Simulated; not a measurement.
# Scatterers in a linear Te chain, part 2 of 6

Wanted: T(E), conductance and thermopower of the chain with each of a few defects.

DFT PBE, plane waves, PAW; relaxation of a chain's period (the session's first sound run).

So far. Step 2 (The relaxed wire): The cell's length comes to 2.753 Å with no moment.

## Step 3: Bands of the perfect wire

This step: DFT PBE, plane waves, PAW; channels and complex bands of a perfect chain.

At the relaxed period the Bloch states of the perfect chain are found at each energy: those that move forward count the open channels, and those that decay describe how a disturbance dies away inside the wire itself. An energy step of 0.035 eV is under the 0.039 eV that the program asks for its thermal average at 300 K.

File input.yaml:

```yaml
crystal:
  lattice:
    - [7.5, 0.0, 0.0]
    - [0.0, 7.5, 0.0]
    - [0.0, 0.0, 2.7525237758]
  atoms:
    - { symbol: Te, position: [0.5, 0.5, 0.0] }
kpoints:
  mp_grid: { grid: [1, 1, 30] }
scf:
  occupations: { method: fermi_dirac, width: 0.05 }
hamiltonian:
  xc: pbe
output:
  transmission:
    e_range: [-2, 2]
    de: 0.035
    kmesh: [1, 1]
    reduced_basis: true
    leads: [[0, 0]]
```

Run with:

```bash
$ dft run input.yaml --threads 4 --pin off --max-ram 8192MiB --backend cpu --events-out ev --progress --plain --runs-dir out
```

Numbers of over 12 decimals in the logs are rounded to 6 here.

The log of the run:

```text
[...]
Crystal: 1 atoms, lattice volume = 154.829 Å³
Basis set: ecut = 420 eV, 3089 PW (Γ)
Bands: 12, of which v1, the nominal top of the filled ones, is band 8 counted from 1 (7 counted from 0)
Symmetry: 16 space group operations
[...]
k-points: 16 of 30
[...]
SCF iter   1: F=—  HF=-6979.311880 eV  |F-HF|=—  |Δ(HF+E_count)|=         —  Δρ=1.61e-3  dr2=1.79e-2  ethr=1.77e-3  ⟨swp⟩=6.6  Hψ=1391  notcnv=0
[...]
SCF iter   6: F=-6979.310277 eV  HF=-6979.310277 eV  |F-HF|=1.72e-8  |Δ(HF+E_count)|=   2.05e-8  Δρ=4.12e-6  dr2=4.50e-8  ethr=6.25e-10  ⟨swp⟩=3.9  Hψ=959  notcnv=0
SCF 1 converged in 6 iterations: F = -6979.310277 eV  dr2 = 4.50e-8
[...]
transmission: 4 of 24 steps passed
transmission: 8 of 24 steps passed
[...]
transmission: 24 of 24 steps passed
SCF converged after 6 iterations
Free energy (F): -6979.310277 eV
[...]
Internal energy: -6979.301903 eV  (E = F + TS)
E sigma→0 (E₀):  -6979.306090 eV
Entropy (-TS):   -0.008374 eV (-8.374 meV/atom)
Fermi energy:    -2.233113 eV
[...]
--- Band table (eV; the first three rows and the last of 16) ---
  k-point 0: bands = [... 4 lower, -38.7738, -14.3834, -4.6044, -4.6044, 1.3441, 2.8187, 3.9365, 4.6527]
  k-point 1: bands = [... 4 lower, -38.7737, -14.3614, -4.5824, -4.5824, 1.3651, 2.8403, 3.9575, 4.5563]
  k-point 2: bands = [... 4 lower, -38.7735, -14.2954, -4.5167, -4.5167, 1.4276, 2.9050, 3.8120, 4.0207]
  k-point 15: bands = [... 4 lower, -38.7656, -10.3921, -7.4166, -1.4494, -1.4494, 3.9112, 3.9112, 6.1911]
--- Transmission ---
  basis      : 497 plane waves across, 4 finite elements along
  points     : 1, standing for a mesh of 1 x 1
  filling    : by the input's occupations and mesh, since the crystals that have channels conduct as metals do. If one of these is a semiconductor, that mesh has misplaced its level
  energies   : 115 from -2.000000 to 1.990000 eV about the Fermi level, 0.035000 eV apart; the leads are filled to 0.000000 eV, and channels, transmission and decay are at -0.005000 eV
  crystal 0  : Te1, at the sites [0, 0], period 2.7525 Å: whole cells are its period
    offset         : up to 0.0000 Å between an atom of the period and one for which it stands
    filled         : 61.4 meV under the level at which it is neutral
    channels       : 3.000000e0 a spin
    conductance    : 4.1323e14 S/m² at 300 K; may be off by some 0.0 % by where its bands' edges are placed, 0.0 % from the distance to neutral
```

Run time: 5.6 s. Hardware: 4 threads of Intel Xeon Platinum 8375C at 2.90GHz (Ice Lake), shared host; peak memory 0.52 GiB.

Numbers from this step:

```yaml
energy_at_zero_smearing: -6979.3061 eV
channels_at_the_energy_nearest_the_fermi_level_one_spin: 3
conductance_of_the_lead_as_this_run_defines_it: 3.000 G₀
band_gap: 0 eV
```

Open channels of the lead, one spin against energy, zero at the Fermi level:

| energy (eV) | open channels of the lead, one spin |
| --- | --- |
| -2.00 | 3 |
| -1.90 | 3 |
| -1.79 | 3 |
| -1.69 | 3 |
| -1.58 | 3 |
| -1.48 | 3 |
| -1.37 | 3 |
| -1.23 | 3 |
| -1.12 | 3 |
| -1.02 | 3 |
| -0.92 | 3 |
| -0.81 | 3 |
| -0.70 | 3 |
| -0.60 | 3 |
| -0.49 | 3 |
| -0.39 | 3 |
| -0.28 | 3 |
| -0.18 | 3 |
| -0.07 | 3 |
| -0.01 | 3 |
| 0.07 | 3 |
| 0.17 | 3 |
| 0.28 | 3 |
| 0.38 | 3 |
| 0.48 | 3 |
| 0.59 | 3 |
| 0.69 | 3 |
| 0.80 | 1 |
| 0.91 | 1 |
| 1.01 | 1 |
| 1.11 | 1 |
| 1.22 | 1 |
| 1.36 | 1 |
| 1.47 | 1 |
| 1.57 | 1 |
| 1.68 | 1 |
| 1.78 | 1 |
| 1.89 | 1 |
| 1.99 | 1 |

The slowest values at each energy, most degenerate partners merged, listed up to 1.5 1/Å. Im kz of the slowest decaying states against energy, zero at the Fermi level:

| energy (eV) | decay 1 (Å⁻¹) | decay 2 (Å⁻¹) | decay 3 (Å⁻¹) | decay 4 (Å⁻¹) |
| --- | --- | --- | --- | --- |
| -2.000 | 1.22 | 1.37 | 1.50 | 1.50 |
| -1.790 | 1.20 | 1.35 | 1.48 | 1.48 |
| -1.615 | 1.18 | 1.34 | 1.46 | 1.47 |
| -1.405 | 1.16 | 1.32 | 1.44 | 1.45 |
| -1.195 | 1.13 | 1.29 | 1.42 | 1.43 |
| -0.985 | 1.11 | 1.27 | 1.40 | 1.41 |
| -0.810 | 1.09 | 1.25 | 1.38 | 1.40 |
| -0.600 | 1.06 | 1.23 | 1.36 | 1.38 |
| -0.390 | 1.03 | 1.21 | 1.34 | 1.36 |
| -0.215 | 1.01 | 1.19 | 1.32 | 1.35 |
| -0.005 | 0.981 | 1.16 | 1.30 | 1.33 |
| 0.205 | 0.952 | 1.14 | 1.28 | 1.31 |
| 0.415 | 0.922 | 1.11 | 1.26 | 1.29 |
| 0.590 | 0.896 | 1.09 | 1.24 | 1.27 |
| 0.800 | 0.0370 | 0.864 | 1.07 | 1.21 |
| 1.010 | 0.134 | 0.831 | 1.04 | 1.19 |
| 1.185 | 0.173 | 0.802 | 1.02 | 1.17 |
| 1.395 | 0.207 | 0.766 | 0.990 | 1.14 |
| 1.605 | 0.232 | 0.728 | 0.961 | 1.12 |
| 1.815 | 0.251 | 0.688 | 0.931 | 1.09 |

By hand: the program gives 4.1323 × 10^14 S/m² over the cell's cross-section of 56.25 Å² = 5.625 × 10^-19 m², so one cell conducts 2.324 × 10^-4 S. Divided by G0 = 2e²/h = 7.748 × 10^-5 S this is 3.00 G0, a resistance of 4.30 kΩ.

At the computed energy nearest the Fermi level there are 3 channels a spin, and the thermal average gives 3.00 G₀.

## Step 4: Relaxation of the scattering region, 13 atoms

This step: DFT PBE, plane waves, PAW; relaxation of a junction in a chain, ends held.

System of this step: linear Te chain, F placed at the side, bridge site. The cell holds 13 atoms: 12 Te and 1 F. Cell: a = 7.500 Å, b = 7.500 Å, c = 33.030 Å, α = 90.0°, β = 90.0°, γ = 90.0°. Regions: held atoms, 7 atoms (7 Te); free atoms, 6 atoms (5 Te and 1 F). Vacuum lies along a and b. The structure's axis is c.

6 atoms at the defect are free to relax, while 7 stay where the perfect chain has them, so that the ends still repeat as a lead.

File input.yaml:

```yaml
crystal:
  lattice:
    - [7.5, 0.0, 0.0]
    - [0.0, 7.5, 0.0]
    - [0.0, 0.0, 33.0302853096]
  atoms:
    - { symbol: Te, position: [0.5, 0.5, 0.0] }
    - { symbol: Te, position: [0.5, 0.5, 0.083333333] }
    - { symbol: Te, position: [0.5, 0.5, 0.166666667] }
    - { symbol: Te, position: [0.5, 0.5, 0.25] }
    - { symbol: Te, position: [0.5, 0.5, 0.333333333] }
    - { symbol: Te, position: [0.5, 0.5, 0.416666667] }
    - { symbol: Te, position: [0.5, 0.5, 0.5] }
    - { symbol: Te, position: [0.5, 0.5, 0.583333333] }
    - { symbol: Te, position: [0.5, 0.5, 0.666666667] }
    - { symbol: Te, position: [0.5, 0.5, 0.75] }
    - { symbol: Te, position: [0.5, 0.5, 0.833333333] }
    - { symbol: Te, position: [0.5, 0.5, 0.916666667] }
    - { symbol: F, position: [0.5, 0.685264097, 0.53885525] }
kpoints:
  mp_grid: { grid: [1, 1, 2] }
scf:
  occupations: { method: fermi_dirac, width: 0.05 }
hamiltonian:
  xc: pbe
relax:
  constraints: [{ sites: [0, 1, 2, 3, 9, 10, 11] }]
  f_tol: 0.03
  max_steps: 40
```

The log of the run:

```text
Engine: dft, x86_64-unknown-linux-gnu
Pseudopotentials: kind: paw
Pseudopotential: Te, paw, valence charge 16, recommended cutoff 420 eV (normal), Te.paw
Pseudopotential: F, paw, valence charge 7, recommended cutoff 420 eV (normal), F.paw
Functional definition: PBE
  parameter kappa = 0.804
  parameter beta = 0.066725
  exchange = pbe_x(kappa = kappa, mu = beta*pi^2/3)
  correlation = pbe_c(beta = beta)
Crystal: 13 atoms, lattice volume = 1857.954 Å³
Basis set: ecut = 420 eV, 36359 PW (Γ), exchange–correlation on 108×108×450 points (8 copies of the dense FFT grid, shifted against one another)
Bands: 120, of which v1, the nominal top of the filled ones, is band 100 counted from 1 (99 counted from 0)
Symmetry: 2 space group operations
Space group: Pm (ITA 6), of the structure as read, at distance tolerance 1.2e-4 Å
k-points: 2
Non-local potential: Te, projectors of the file, l = 0: 2, l = 1: 2, l = 2: 2, l = 3: 2
Non-local potential: F, projectors of the file, l = 0: 2, l = 1: 2, l = 2: 1
PAW form: soft (Blöchl's): semilocal exchange-correlation on the pseudo side does not see the compensation charge
PAW one-centre angular grid: Te, 590 points (default); XC on 64 Gauss nodes
PAW one-centre angular grid: F, 110 points (default); XC on 64 Gauss nodes
Initial density: superposition of atomic densities (neutral atoms: chi_scale 0, normalization atom), corrected by the library's trained network
Initial wavefunctions: pseudopotential atomic-orbital guess
Functional: x = pbe(κ = 0.804, μ = 0.219515), c = pbe(β = 0.066725)
SCF iter   1: F=—  HF=-84557.627398 eV  |F-HF|=—  |Δ(HF+E_count)|=         —  Δρ=3.04e-3  dr2=2.33e0  ethr=1.77e-3  ⟨swp⟩=6.5  Hψ=888  notcnv=0  defer=1
preconditioner: auto → LDOS  [metal: Δε(μ)=0.110 eV  Ē_g=8.034 eV  σ=0.050 eV  W_gap=0.49  n_scr=190 (ndim 8)  ℏωp=7.6 eV  f_vac=0.667  D(μ)=11.69/eV (n_scr^D=38)  β→1.0]
SCF iter   2: F=—  HF=-84557.552069 eV  |F-HF|=—  |Δ(HF+E_count)|=   7.53e-2  Δρ=1.32e-3  dr2=4.20e-2  ethr=1.17e-3  ⟨swp⟩=3.0  Hψ=311  notcnv=0  defer=14
SCF iter   3: F=—  HF=-84557.550272 eV  |F-HF|=—  |Δ(HF+E_count)|=   1.80e-3  Δρ=5.84e-4  dr2=9.24e-3  ethr=2.11e-5  ⟨swp⟩=2.0  Hψ=452  notcnv=0  defer=14
SCF iter   4: F=—  HF=-84557.547473 eV  |F-HF|=—  |Δ(HF+E_count)|=   2.80e-3  Δρ=1.31e-4  dr2=7.90e-4  ethr=4.64e-6  ⟨swp⟩=2.0  Hψ=439  notcnv=0  defer=14
SCF iter   5: F=—  HF=-84557.547394 eV  |F-HF|=—  |Δ(HF+E_count)|=   7.96e-5  Δρ=4.59e-5  dr2=4.43e-5  ethr=3.97e-7  ⟨swp⟩=2.0  Hψ=426  notcnv=0  defer=14
SCF iter   6: F=-84557.547405 eV  HF=-84557.547407 eV  |F-HF|=2.49e-6  |Δ(HF+E_count)|=   1.35e-5  Δρ=1.45e-5  dr2=6.55e-6  ethr=1.13e-8  ⟨swp⟩=5.0  Hψ=764  notcnv=0
SCF 1 converged in 6 iterations: F = -84557.547405 eV  dr2 = 6.55e-6
[...]
relax step  25: F+E_penalty+E_count = -84560.65668584 eV  Δ(F+E_penalty+E_count) = -2.427e-2 eV  max|allowed force component| = 1.277e-1 eV/Å  Δτ_max = 0.1948 Å  (7 SCF iters, dr2 threshold 6.47e-6 eV, accepted)
relax step  30: F+E_penalty+E_count = -84560.70128143 eV  Δ(F+E_penalty+E_count) = -1.574e-3 eV  max|allowed force component| = 6.743e-2 eV/Å  Δτ_max = 0.1314 Å  (7 SCF iters, dr2 threshold 4.95e-6 eV, accepted)
relax step  35: F+E_penalty+E_count = -84560.71088552 eV  Δ(F+E_penalty+E_count) = -2.725e-3 eV  max|allowed force component| = 2.410e-1 eV/Å  Δτ_max = 0.1179 Å  (5 SCF iters, dr2 threshold 5.93e-5 eV, accepted)
relax step  40: F+E_penalty+E_count = -84560.74511649 eV  Δ(F+E_penalty+E_count) = -6.792e-3 eV  max|allowed force component| = 4.965e-2 eV/Å  Δτ_max = 0.1951 Å  (7 SCF iters, dr2 threshold 6.26e-6 eV, accepted)
relax step  41: F+E_penalty+E_count = -84560.75234980 eV  Δ(F+E_penalty+E_count) = -7.233e-3 eV  max|allowed force component| = 6.632e-2 eV/Å  Δτ_max = 0.1951 Å  (10 SCF iters, accepted)
Step failed. What follows is not a result of the run: it is the report of the last solve that finished, which converged after 10 SCF iterations.
Free energy (F): -84560.752350 eV
Harris-Foulkes:  -84560.752350 eV  (|F-HF|=1.18e-8)
Internal energy: -84560.639985 eV  (E = F + TS)
E sigma→0 (E₀):  -84560.696168 eV
Entropy (-TS):   -0.112364 eV (-8.643 meV/atom)
Fermi energy:    -2.025086 eV
--- Per-component energies (eV) ---
  E_band       = -5261.317476
  E_kinetic    = 2357.863051
  E_local      = -41420.932642  (includes V_loc(G=0)·N_el)
  E_nonlocal   = -3649.628957
  E_hartree    = 21703.305973
  E_xc         = -1556.449544
  E_vxc        = -1330.462230  (∫ρ·V_xc dr)
  E_paw        = -56147.804670  (= ΣΔE_a)
  E_vpaw       = -4624.771971  (= ΣTr[D̂ρ^β])
  E_aug_tail   = -0.000212  (compensation charges beyond the density's cutoff)
  E_ewald      = -5846.992986
  E_smearing   = -0.112364  (= −TS)
  E_closure    = 0.000000  (closes the sum)
  Σ components = -84560.752350   (vs F -84560.752350, Δ=0.00e0)
--- Forces (eV/Å), atoms counted from 1 ---
  atom   1  Te     0.00000000    -0.20337826    -0.70483585
  atom   2  Te     0.00000000     0.24730577     0.57081066
  atom   3  Te     0.00000000    -0.29091017    -0.77798851
  atom   4  Te     0.00000000     0.11932653     0.52380975
  atom   5  Te     0.00000000    -0.00292202    -0.01432887
  atom   6  Te     0.00000000     0.01483365     0.00452532
  atom   7  Te     0.00000000     0.05783608     0.00805934
  atom   8  Te     0.00000000    -0.03215685     0.01508038
  atom   9  Te     0.00000000     0.06632012    -0.05230143
  atom  10  Te     0.00000000    -0.17561117     0.02549964
  atom  11  Te     0.00000000     0.30144158    -0.64777375
  atom  12  Te     0.00000000    -0.08833660     1.04874049
  atom  13  F      0.00000000    -0.01377048     0.00069451
  max |Σ_I F_I| component: 2.18e-5 eV/Å
End of that report.
Error: geometry relaxation did not converge after 40 steps: max|allowed force component| = 6.63e-2 eV/Å (threshold 3.0e-2). Raise `relax.max_steps` over both its present limit and 40, loosen `relax.f_tol`, or start from a geometry closer to equilibrium. Where this run's directory can be resumed (`checkpoint.write`), a resume goes on for up to `relax.max_steps` more
```

Elapsed: 3.1 min, on 4 threads; peak memory 2.5 GiB.

No converged result was reached; the numbers in the log don't describe the system.

The program's message: “Error: geometry relaxation did not converge after 40 steps: max|allowed force component| = 6.63e-2 eV/Å (threshold 3.0e-2). Raise `relax.max_steps` over both its present limit and 40, loosen `relax.f_ …”

[end of part 2 of 6]

[Logs are printed without paths, hosts, clocks, repeated set-up lines and the standing remarks that a program may print on its own settings, such as how far it seeks lower states.]

[Hosts, paths, dates, database ids (printed as entryN), source tags and the programs' standing remarks are cut or masked in the printed files.]
